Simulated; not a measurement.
**Rb2H2SO: complex band structure**

Aim: relax a made-up compound, Rb2H2SO, and see how good a tunnel barrier it would be. It is built by putting S for part of the O in the RbHO structure of space group Cmc2_1, with the volume rescaled by atomic radii. The parent structure comes from the Materials Project.

Calculated with an electronic-structure code; r2SCAN DFT, plane waves, PAW files, in the first sound run; inputs show where later runs differ.

The structure was built from a prototype and need not be the compound's stable phase.

## Step 1: Set-up

Symmetry: Cm, No. 8, monoclinic system. Conventional cell: a = 11.076 Å, b = 4.228 Å, c = 4.315 Å, α = 90.00°, β = 90.00°, γ = 90.00°. Nearest to Rb lie 4 H at 2.88 to 2.89 Å and 3 S at 2.92 to 3.37 Å and 4 O at 2.98 to 3.13 Å. Rb has 4 H at 2.88 to 2.89 Å and 3 O at 2.92 to 3.37 Å and 4 S at 2.98 to 3.13 Å nearest. Nearest to H lie 1 S at 1.00 Å and 1 O at 2.06 Å and 2 H at 2.27 Å and 4 Rb at 2.88 to 2.89 Å. Nearest to H lie 1 O at 1.00 Å and 1 S at 2.06 Å and 2 H at 2.27 Å and 4 Rb at 2.88 to 2.89 Å. Nearest to S lie 3 H at 1.00 to 3.19 Å and 7 Rb at 2.92 to 3.37 Å. Nearest to O lie 3 H at 1.00 to 3.19 Å and 7 Rb at 2.92 to 3.37 Å. It derives from RbHO. S for part of the O in the RbHO structure of space group Cmc2_1. Farther neighbours and most contacts between anions are not listed.

## Step 2: Cell and atoms at rest

The substituted atoms don't fit the parent's cell, so cell and atoms relax together. A small smearing keeps the run stable in case the gap closes on the way.

input.yaml reads:

```yaml
crystal:
  lattice:
    - [2.1137519647, -5.5377596312, 0.0]
    - [2.1137519647, 5.5377596312, 0.0]
    - [0.0, 0.0, 4.31466053]
  atoms:
    - { symbol: Rb, position: [0.63821008, 0.36178992, 0.2610599] }
    - { symbol: Rb, position: [0.36178992, 0.63821008, 0.7610599] }
    - { symbol: H, position: [0.96775165, 0.03224835, 0.39679226] }
    - { symbol: H, position: [0.03224835, 0.96775165, 0.89679226] }
    - { symbol: S, position: [0.9017909, 0.0982091, 0.23753985] }
    - { symbol: O, position: [0.0982091, 0.9017909, 0.73753985] }
kpoints:
  mp_grid: { grid: [6, 6, 6] }
scf:
  occupations: { method: gaussian, width: 0.03 }
hamiltonian:
  xc: r2scan
output:
  forces: true
  stress: true
relax:
  f_tol: 0.02
  max_steps: 60
  cell: {}
```

The run is started by

```sh
$ dft run input.yaml --threads 2 --pin off --max-ram 4096MiB --backend cpu --events-out ev --progress --plain --runs-dir out
```

Numbers of over 12 decimals in the logs are rounded to 6 here.

The program printed:

```text
Engine: dft, aarch64-unknown-linux-gnu
Pseudopotentials: kind: paw
Pseudopotential: Rb, paw, valence charge 9, recommended cutoff 500 eV (meta_gga), Rb.paw
Pseudopotential: H, paw, valence charge 1, recommended cutoff 500 eV (meta_gga), H.paw
Pseudopotential: S, paw, valence charge 6, recommended cutoff 500 eV (meta_gga), S.paw
Pseudopotential: O, paw, valence charge 6, recommended cutoff 500 eV (meta_gga), O.paw
Functional definition: r2SCAN
  parameter k0 = 0.174
  parameter k1 = 0.065
  parameter a1 = 4.9479
  exchange = r2scan_x(k0 = k0, k1 = k1, a1 = a1)
  correlation = r2scan_c
Crystal: 6 atoms, lattice volume = 101.010 Å³
Basis set: ecut = 500 eV, 2537 PW (Γ), exchange–correlation on 180×180×128 points (64 copies of the dense FFT grid, shifted against one another)
Bands: 22, of which v1, the nominal top of the filled ones, is band 16 counted from 1 (15 counted from 0)
Symmetry: 2 space group operations
Space group: Cm (ITA 8), of the structure as read, at distance tolerance 4.7e-5 Å
k-points: 68 of 216 (time reversal used)
Non-local potential: Rb, projectors of the file, l = 0: 3, l = 1: 2, l = 2: 2
Non-local potential: H, projectors of the file, l = 0: 2, l = 1: 1
Non-local potential: S, projectors of the file, l = 0: 2, l = 1: 2, l = 2: 2
Non-local potential: O, projectors of the file, l = 0: 2, l = 1: 2, l = 2: 1
PAW form: soft (Blöchl's): semilocal exchange-correlation on the pseudo side does not see the compensation charge
PAW frozen core: Rb, regenerated for the run's functional (the file was generated under x = pbe(κ = 0.804, μ = 0.219515), c = pbe(β = 0.066725))
PAW frozen core: S, regenerated for the run's functional (the file was generated under x = pbe(κ = 0.804, μ = 0.219515), c = pbe(β = 0.066725))
PAW frozen core: O, regenerated for the run's functional (the file was generated under x = pbe(κ = 0.804, μ = 0.219515), c = pbe(β = 0.066725))
PAW one-centre angular grid: Rb, 302 points (default); XC on 160 Gauss nodes
PAW one-centre angular grid: H, 302 points (default); XC on 160 Gauss nodes
PAW one-centre angular grid: S, 302 points (default); XC on 160 Gauss nodes
PAW one-centre angular grid: O, 302 points (default); XC on 160 Gauss nodes
Initial density: superposition of atomic densities (neutral atoms: chi_scale 0, normalization atom), corrected by the library's trained network
Initial wavefunctions: pseudopotential atomic-orbital guess
Functional: x = r2scan, c = r2scan; τ floored in thin density (d = 2e-4 eV/Å³)
SCF iter   1: F=—  HF=-8062.740062 eV  |F-HF|=—  |Δ(HF+E_count)|=         —  Δρ=5.92e-3  dr2=2.99e-2  dr2_τ=2.19e-1  ethr=1.77e-3  ⟨swp⟩=7.5  Hψ=9184  notcnv=0
preconditioner: auto → Resta (q_TF=auto, 2.253 Å⁻¹)  ε∞=2.8  [insulator: Δε(μ)=4.606 eV  Ē_g=14.532 eV  σ=0.030 eV  W_gap=1.00  n_scr=20 (ndim 8)  ℏωp=19.6 eV  f_vac=0.034  D(μ)=0.00/eV (n_scr^D=0)  ε∞_Penn≈2.8]
SCF iter   2: F=—  HF=-8062.702226 eV  |F-HF|=—  |Δ(HF+E_count)|=   3.78e-2  Δρ=3.40e-3  dr2=4.47e-3  dr2_τ=1.12e-3  ethr=9.34e-5  ⟨swp⟩=3.0  Hψ=3570  notcnv=0  defer=119
SCF iter   3: F=—  HF=-8062.701416 eV  |F-HF|=—  |Δ(HF+E_count)|=   8.09e-4  Δρ=1.48e-3  dr2=1.29e-3  dr2_τ=1.14e-4  ethr=1.40e-5  ⟨swp⟩=2.0  Hψ=2571  notcnv=0  defer=51
automatic band count: iteration 3 solves 21 bands in place of 22: the levels show a gap, and the empty bands left out lie too high to hold charge; the band table lists the bands solved (type scf.n_extra_bands for more)
SCF iter   4: F=—  HF=-8062.701332 eV  |F-HF|=—  |Δ(HF+E_count)|=   8.44e-5  Δρ=2.75e-4  dr2=5.88e-5  dr2_τ=7.93e-6  ethr=4.03e-6  ⟨swp⟩=2.6  Hψ=2158  notcnv=0  defer=51
SCF iter   5: F=—  HF=-8062.701336 eV  |F-HF|=—  |Δ(HF+E_count)|=   3.68e-6  Δρ=6.51e-5  dr2=3.36e-6  dr2_τ=4.00e-7  ethr=1.84e-7  ⟨swp⟩=2.5  Hψ=2550  notcnv=0  defer=51
SCF iter   6: F=—  HF=-8062.701338 eV  |F-HF|=—  |Δ(HF+E_count)|=   2.32e-6  Δρ=1.31e-5  dr2=1.96e-7  dr2_τ=2.25e-8  ethr=1.05e-8  ⟨swp⟩=2.5  Hψ=2441  notcnv=0  defer=51
SCF iter   7: F=-8062.701338 eV  HF=-8062.701338 eV  |F-HF|=4.71e-9  |Δ(HF+E_count)|=   1.20e-7  Δρ=2.49e-6  dr2=8.35e-9  dr2_τ=9.74e-10  ethr=3.13e-10  ⟨swp⟩=5.0  Hψ=5778  notcnv=0
SCF 1 converged in 7 iterations: F = -8062.701338 eV  dr2 = 8.35e-9
  greatest PAW one-centre occupation: 0.974 electrons in one spin orbital (limit 2), on the Rb atom at site 1 (counted from 0), in its partial waves of l = 0
relax step   1: F+E_penalty+E_count = -8062.70133807 eV  Δ(F+E_penalty+E_count) = +0.000e0 eV  max|allowed force component| = 1.679e1 eV/Å  Δτ_max = 0.0000 Å  P = +18.968 GPa  Ω = 101.010 Å³  (7 SCF iters, dr2 threshold 1.00e-7 eV, accepted)
Crystal: 6 atoms, lattice volume = 113.288 Å³
Basis set: ecut = 500 eV, 2839 PW (Γ), exchange–correlation on 180×180×128 points (64 copies of the dense FFT grid, shifted against one another)
Initial density: handed on by an earlier stage of this run
Initial wavefunctions: those handed on with the density
iter 1 solved again at ethr=1.40e-3 eV; its pass at ethr=3.10e-3 eV (dr2=4.48e-1 eV) is discarded
SCF iter   1: F=—  HF=-8065.024440 eV  |F-HF|=—  |Δ(HF+E_count)|=         —  Δρ=2.46e-2  dr2=4.47e-1  dr2_τ=1.56e0  ethr=1.40e-3  ⟨swp⟩=1.0  Hψ=9060  notcnv=0
automatic band count: iteration 1 solves 19 bands in place of 22: the levels show a gap, and the empty bands left out lie too high to hold charge; the band table lists the bands solved (type scf.n_extra_bands for more)
preconditioner: auto → Resta (q_TF=auto, 2.210 Å⁻¹)  ε∞=3.0  [insulator: Δε(μ)=3.983 eV  Ē_g=13.020 eV  σ=0.030 eV  W_gap=1.00  n_scr=26 (ndim 8)  ℏωp=18.5 eV  f_vac=0.063  D(μ)=0.00/eV (n_scr^D=0)  ε∞_Penn≈3.0]
SCF iter   2: F=—  HF=-8065.718312 eV  |F-HF|=—  |Δ(HF+E_count)|=   6.94e-1  Δρ=1.17e-2  dr2=8.21e-2  dr2_τ=6.45e-3  ethr=1.40e-3  ⟨swp⟩=3.1  Hψ=2651  notcnv=0
SCF iter   3: F=—  HF=-8065.708950 eV  |F-HF|=—  |Δ(HF+E_count)|=   9.36e-3  Δρ=4.24e-3  dr2=1.57e-2  dr2_τ=2.62e-3  ethr=2.57e-4  ⟨swp⟩=3.0  Hψ=2711  notcnv=0
SCF iter   4: F=—  HF=-8065.706197 eV  |F-HF|=—  |Δ(HF+E_count)|=   2.75e-3  Δρ=1.07e-3  dr2=1.03e-3  dr2_τ=1.53e-4  ethr=4.91e-5  ⟨swp⟩=2.1  Hψ=2612  notcnv=0
SCF iter   5: F=—  HF=-8065.706315 eV  |F-HF|=—  |Δ(HF+E_count)|=   1.18e-4  Δρ=2.97e-4  dr2=1.09e-4  dr2_τ=7.67e-6  ethr=3.21e-6  ⟨swp⟩=2.1  Hψ=1930  notcnv=0
SCF iter   6: F=—  HF=-8065.706367 eV  |F-HF|=—  |Δ(HF+E_count)|=   5.24e-5  Δρ=7.95e-5  dr2=7.20e-6  dr2_τ=5.06e-7  ethr=3.42e-7  ⟨swp⟩=2.9  Hψ=2451  notcnv=0
SCF iter   7: F=-8065.706371 eV  HF=-8065.706371 eV  |F-HF|=2.99e-8  |Δ(HF+E_count)|=   4.35e-6  Δρ=1.45e-5  dr2=3.20e-7  dr2_τ=2.30e-8  ethr=1.87e-9  ⟨swp⟩=3.8  Hψ=6532  notcnv=0
[...]
SCF 3 converged in 7 iterations: F = -8066.267034 eV  dr2 = 1.58e-7
relax step   3: F+E_penalty+E_count = -8066.26703366 eV  Δ(F+E_penalty+E_count) = -5.607e-1 eV  max|allowed force component| = 1.904e0 eV/Å  Δτ_max = 0.1903 Å  P = +2.080 GPa  Ω = 120.640 Å³  energy of the carried Pulay correction = -6.124e-3 eV  (7 SCF iters, dr2 threshold 6.00e-7 eV, accepted)
[... from here on, the SCF cycles and remarks between the steps are left out ...]
relax step   4: F+E_penalty+E_count = -8066.34879147 eV  Δ(F+E_penalty+E_count) = -8.176e-2 eV  max|allowed force component| = 1.426e0 eV/Å  Δτ_max = 0.1948 Å  P = -0.697 GPa  Ω = 126.979 Å³  energy of the carried Pulay correction = -7.878e-3 eV  (7 SCF iters, dr2 threshold 6.00e-7 eV, accepted)
relax step   5: F+E_penalty+E_count = -8066.41374140 eV  Δ(F+E_penalty+E_count) = -6.495e-2 eV  max|allowed force component| = 2.191e-1 eV/Å  Δτ_max = 0.1245 Å  P = +0.372 GPa  Ω = 125.718 Å³  energy of the carried Pulay correction = -7.537e-3 eV  (7 SCF iters, dr2 threshold 6.00e-7 eV, accepted)
relax step   6: F+E_penalty+E_count = -8066.43648316 eV  Δ(F+E_penalty+E_count) = -2.274e-2 eV  max|allowed force component| = 1.114e-1 eV/Å  Δτ_max = 0.1187 Å  P = +0.109 GPa  Ω = 126.529 Å³  energy of the carried Pulay correction = -7.757e-3 eV  (7 SCF iters, dr2 threshold 6.00e-7 eV, accepted)
relax step   7: F+E_penalty+E_count = -8066.44200867 eV  Δ(F+E_penalty+E_count) = -5.526e-3 eV  max|allowed force component| = 5.716e-2 eV/Å  Δτ_max = 0.0437 Å  P = -0.080 GPa  Ω = 127.733 Å³  energy of the carried Pulay correction = -8.081e-3 eV  (6 SCF iters, dr2 threshold 6.00e-7 eV, accepted)
relax step   8: F+E_penalty+E_count = -8066.44420645 eV  Δ(F+E_penalty+E_count) = -2.198e-3 eV  max|allowed force component| = 8.243e-2 eV/Å  Δτ_max = 0.0254 Å  P = -0.070 GPa  Ω = 127.088 Å³  energy of the carried Pulay correction = -7.908e-3 eV  (6 SCF iters, dr2 threshold 2.04e-7 eV, accepted)
relax step   9: F+E_penalty+E_count = -8066.44459764 eV  Δ(F+E_penalty+E_count) = -3.912e-4 eV  max|allowed force component| = 1.772e-2 eV/Å  Δτ_max = 0.0073 Å  P = +0.007 GPa  Ω = 126.785 Å³  energy of the carried Pulay correction = -7.826e-3 eV  (4 SCF iters, dr2 threshold 4.25e-7 eV, accepted)
relax step  10: F+E_penalty+E_count = -8066.44474174 eV  Δ(F+E_penalty+E_count) = -1.441e-4 eV  max|allowed force component| = 1.822e-2 eV/Å  Δτ_max = 0.0052 Å  P = +0.017 GPa  Ω = 126.651 Å³  energy of the carried Pulay correction = -7.790e-3 eV  (8 SCF iters, accepted)
relax step  11: F+E_penalty+E_count = -8066.45546322 eV  Δ(F+E_penalty+E_count) = -1.072e-2 eV  max|allowed force component| = 1.594e-2 eV/Å  Δτ_max = 0.0000 Å  P = +0.080 GPa  Ω = 126.651 Å³  stress off target by 1.12e-1 GPa  SCF on the basis re-selected at this cell (its energy is not comparable with the rows above)  (7 SCF iters)
relax step  12: F+E_penalty+E_count = -8066.45527433 eV  Δ(F+E_penalty+E_count) = +1.889e-4 eV  max|allowed force component| = 5.887e-2 eV/Å  Δτ_max = 0.0089 Å  P = -0.040 GPa  Ω = 127.200 Å³  energy of the carried Pulay correction = -1.235e-4 eV  (6 SCF iters, dr2 threshold 3.15e-8 eV, rejected (line search))
relax step  13: F+E_penalty+E_count = -8066.45553168 eV  Δ(F+E_penalty+E_count) = -6.847e-5 eV  max|allowed force component| = 2.267e-3 eV/Å  Δτ_max = 0.0022 Å  P = +0.022 GPa  Ω = 126.966 Å³  energy of the carried Pulay correction = -7.194e-5 eV  (8 SCF iters, accepted)
iter 1 solved again at ethr=1.99e-7 eV; its pass at ethr=3.10e-3 eV (dr2=6.37e-5 eV) is discarded
SCF iter   1: F=—  HF=-8066.455509 eV  |F-HF|=—  |Δ(HF+E_count)|=         —  Δρ=2.88e-5  dr2=2.02e-8  dr2_τ=1.34e-8  ethr=1.99e-7  ⟨swp⟩=4.0  Hψ=14042  notcnv=0
eigensolver tolerance schedule: the retry pair's looser diagonalisation over-reported the residual by 3148.93 of it (diagonalisation noise at 0.25 of the residual, at the tolerance the schedule requests for it); recorded, not acted on — ethr = c·dr2/N_el stays at c = 1.0e-1
preconditioner: auto → Resta (q_TF=auto, 2.168 Å⁻¹)  ε∞=2.6  [insulator: Δε(μ)=3.762 eV  Ē_g=13.748 eV  σ=0.030 eV  W_gap=1.00  n_scr=26 (ndim 8)  ℏωp=17.4 eV  f_vac=0.070  D(μ)=0.00/eV (n_scr^D=0)  ε∞_Penn≈2.6]
SCF iter   2: F=—  HF=-8066.455611 eV  |F-HF|=—  |Δ(HF+E_count)|=   1.02e-4  Δρ=1.45e-5  dr2=5.33e-9  dr2_τ=1.26e-7  ethr=6.32e-11  ⟨swp⟩=3.2  Hψ=2999  notcnv=0
SCF iter   3: F=—  HF=-8066.455608 eV  |F-HF|=—  |Δ(HF+E_count)|=   2.17e-6  Δρ=8.56e-7  dr2=6.43e-10  dr2_τ=2.72e-10  ethr=1.67e-11  ⟨swp⟩=2.0  Hψ=2584  notcnv=0
SCF iter   4: F=-8066.455608 eV  HF=-8066.455608 eV  |F-HF|=4.91e-11  |Δ(HF+E_count)|=   2.07e-9  Δρ=2.14e-7  dr2=4.10e-11  dr2_τ=1.16e-11  ethr=1.00e-12  ⟨swp⟩=4.2  Hψ=6816  notcnv=0
SCF 14 converged in 4 iterations: F = -8066.455608 eV  dr2 = 4.10e-11
relax step  14: F+E_penalty+E_count = -8066.45560846 eV  Δ(F+E_penalty+E_count) = -7.677e-5 eV  max|allowed force component| = 2.275e-3 eV/Å  Δτ_max = 0.0000 Å  P = +0.022 GPa  Ω = 126.966 Å³  stress off target by 3.60e-2 GPa  SCF on the basis re-selected at this cell (its energy is not comparable with the rows above)  (4 SCF iters)
basis re-selected at this cell: Δ(F+E_penalty+E_count) = -7.677e-5 eV, ΔP = -0.000 GPa vs the last step (what re-selecting the basis moved, of the pressure what is left beyond the Pulay correction that the steps carried, after the strain that the cell walked since its last selection, with what the two solves' SCF thresholds leave and, on support functions, any second-order correction that the steps lacked; it is no m [...]
SCF converged after 4 iterations
Free energy (F): -8066.455608 eV
Harris-Foulkes:  -8066.455608 eV  (|F-HF|=4.91e-11)
Internal energy: -8066.455608 eV  (E = F + TS)
E sigma→0 (E₀):  -8066.455608 eV
Fermi energy:    4.327456 eV
--- Per-component energies (eV) ---
  E_band       = -223.100102
  E_kinetic    = 698.105618
  E_local      = -1705.044853  (includes V_loc(G=0)·N_el)
  E_nonlocal   = 423.197498
  E_hartree    = 489.922367
  E_xc         = -434.301484
  E_vxc        = -531.091561  (∫ρ·V_xc dr)
  E_paw        = -6040.009981  (= ΣΔE_a)
  E_vpaw       = -118.217344  (= ΣTr[D̂ρ^β])
  E_aug_tail   = 0.000155  (compensation charges beyond the density's cutoff)
  E_vtau       = 30.105722  (kinetic-family band-sum trace: ∫τ·v_τ [+ j·A + Jᵃ·Aᵃ] dr)
  E_ewald      = -1497.889365
  E_core_change = -0.435562  (= ΣΔE_core)
  E_smearing   = -0.000000  (= −TS)
  E_closure    = -0.000000  (closes the sum)
  Σ components = -8066.455608   (vs F -8066.455608, Δ=0.00e0)
--- Forces (eV/Å), atoms counted from 1 ---
  atom   1  Rb     0.00000000     0.00084153     0.00046128
  atom   2  Rb    -0.00000000     0.00072293    -0.00025985
  atom   3  H      0.00000000     0.00120651    -0.00140735
  atom   4  H     -0.00000000    -0.00211513    -0.00058262
  atom   5  S     -0.00000000    -0.00199334     0.00227534
  atom   6  O      0.00000000     0.00122921    -0.00048389
  max |Σ_I F_I| component: 1.08e-4 eV/Å
--- Stress (GPa, compression-positive) ---
        0.026289       0.000000       0.000000
        0.000000       0.035926       0.001931
        0.000000       0.001933       0.003524
  P = ⅓ Tr σ = 0.0219 GPa (0.219 kbar)
--- Relaxed structure (12 steps of the walk, 11 accepted, 2 SCFs on fresh bases) ---
  F+E_penalty+E_count = -8066.45560846 eV   max|allowed force component| = 2.275e-3 eV/Å   (the final SCF, on the basis selected at the relaxed cell)
  cell:  # Å, volume = 126.9664 Å³
    - [2.256749, -6.177189, -0.074683]
    - [2.256749, 6.177189, 0.074683]
    - [0.0, 0.058188, 4.554615]
  atoms:
    - { symbol: Rb, position: [0.615822, 0.384178, 0.279942] }
    - { symbol: Rb, position: [0.333491, 0.666509, 0.744808] }
    - { symbol: H, position: [0.982648, 0.017352, 0.447182] }
    - { symbol: H, position: [0.053174, 0.946826, 0.850213] }
    - { symbol: S, position: [0.899495, 0.100505, 0.242947] }
    - { symbol: O, position: [0.115370, 0.884630, 0.725692] }
```

Run time: 3.2 min. Hardware: 2 threads of Arm Neoverse V2, shared host; peak memory 0.78 GiB.

The steps of the relaxation:

```tsv
step	energy less that of the first step (eV)	largest force component (eV/Å)	pressure (GPa)	volume (Å³)
1	0.0000	16.7902	18.97	101.01
2	-3.0050	5.0545	5.82	113.29
3	-3.5657	1.9041	2.08	120.64
4	-3.6475	1.4264	-0.70	126.98
5	-3.7124	0.2191	0.37	125.72
6	-3.7351	0.1114	0.11	126.53
7	-3.7407	0.0572	-0.08	127.73
8	-3.7429	0.0824	-0.07	127.09
9	-3.7433	0.0177	0.01	126.78
10	-3.7434	0.0182	0.02	126.65
11*	-3.7541	0.0159	0.08	126.65
12	-3.7539	0.0589	-0.04	127.20
13	-3.7542	0.0023	0.02	126.97
14*	-3.7543	0.0023	0.02	126.97
```

Relaxation steps marked * repeat the geometry before them on a plane-wave basis chosen anew for their cell, so energy and pressure can jump there. Relaxation step 12 was tried and not accepted.

Forces are held to the 2 operations that the run works with; a distortion that breaks them can't arise in this run.

```tsv
cell as run	before	after	change
a (Å)	5.927	6.577	+11.0 %
b (Å)	5.927	6.577	+11.0 %
c (Å)	4.315	4.555	+5.6 %
α (°)	90.00	88.66	-1.5 %
β (°)	90.00	91.34	+1.5 %
γ (°)	138.22	139.86	+1.2 %
volume (Å³/atom)	16.84	21.16	+25.7 %
```

The atoms that moved most (Å, as changes of fractional coordinates times the final cell):

```tsv
atom	dx	dy	dz	length
Rb2	0.000	0.349	-0.070	0.356
H4	0.000	-0.261	-0.215	0.339
Rb1	0.000	0.278	0.089	0.292
H3	0.000	-0.181	0.227	0.291
O6	0.000	-0.213	-0.057	0.220
S5	0.000	0.029	0.025	0.038
```

The relaxed structure:

```cif
data_structure
_symmetry_space_group_name_H-M 'P 1'
_symmetry_Int_Tables_number 1
_cell_length_a 6.5769
_cell_length_b 6.5769
_cell_length_c 4.5550
_cell_angle_alpha 88.662
_cell_angle_beta 91.338
_cell_angle_gamma 139.865
_cell_volume 126.97
loop_
_atom_site_label
_atom_site_type_symbol
_atom_site_fract_x
_atom_site_fract_y
_atom_site_fract_z
_atom_site_occupancy
Rb1 Rb 0.61582 0.38418 0.27994 1
Rb2 Rb 0.33349 0.66651 0.74481 1
H3 H 0.98265 0.01735 0.44718 1
H4 H 0.05317 0.94683 0.85021 1
S5 S 0.89950 0.10050 0.24295 1
O6 O 0.11537 0.88463 0.72569 1
```

Numbers from this step:

* free energy: -8066.4556 eV
* Fermi energy: 4.327 eV
* pressure: 0.02191 GPa

The largest force component on a free atom ends at 0.0023 eV/Å.

[end of part 1 of 3]

[Logs are printed without paths, hosts, clocks, repeated set-up lines and the standing remarks that a program may print on its own settings, such as how far it seeks lower states.]

[Hosts, paths, dates, database ids (printed as entryN), source tags and the programs' standing remarks are cut or masked in the printed files.]
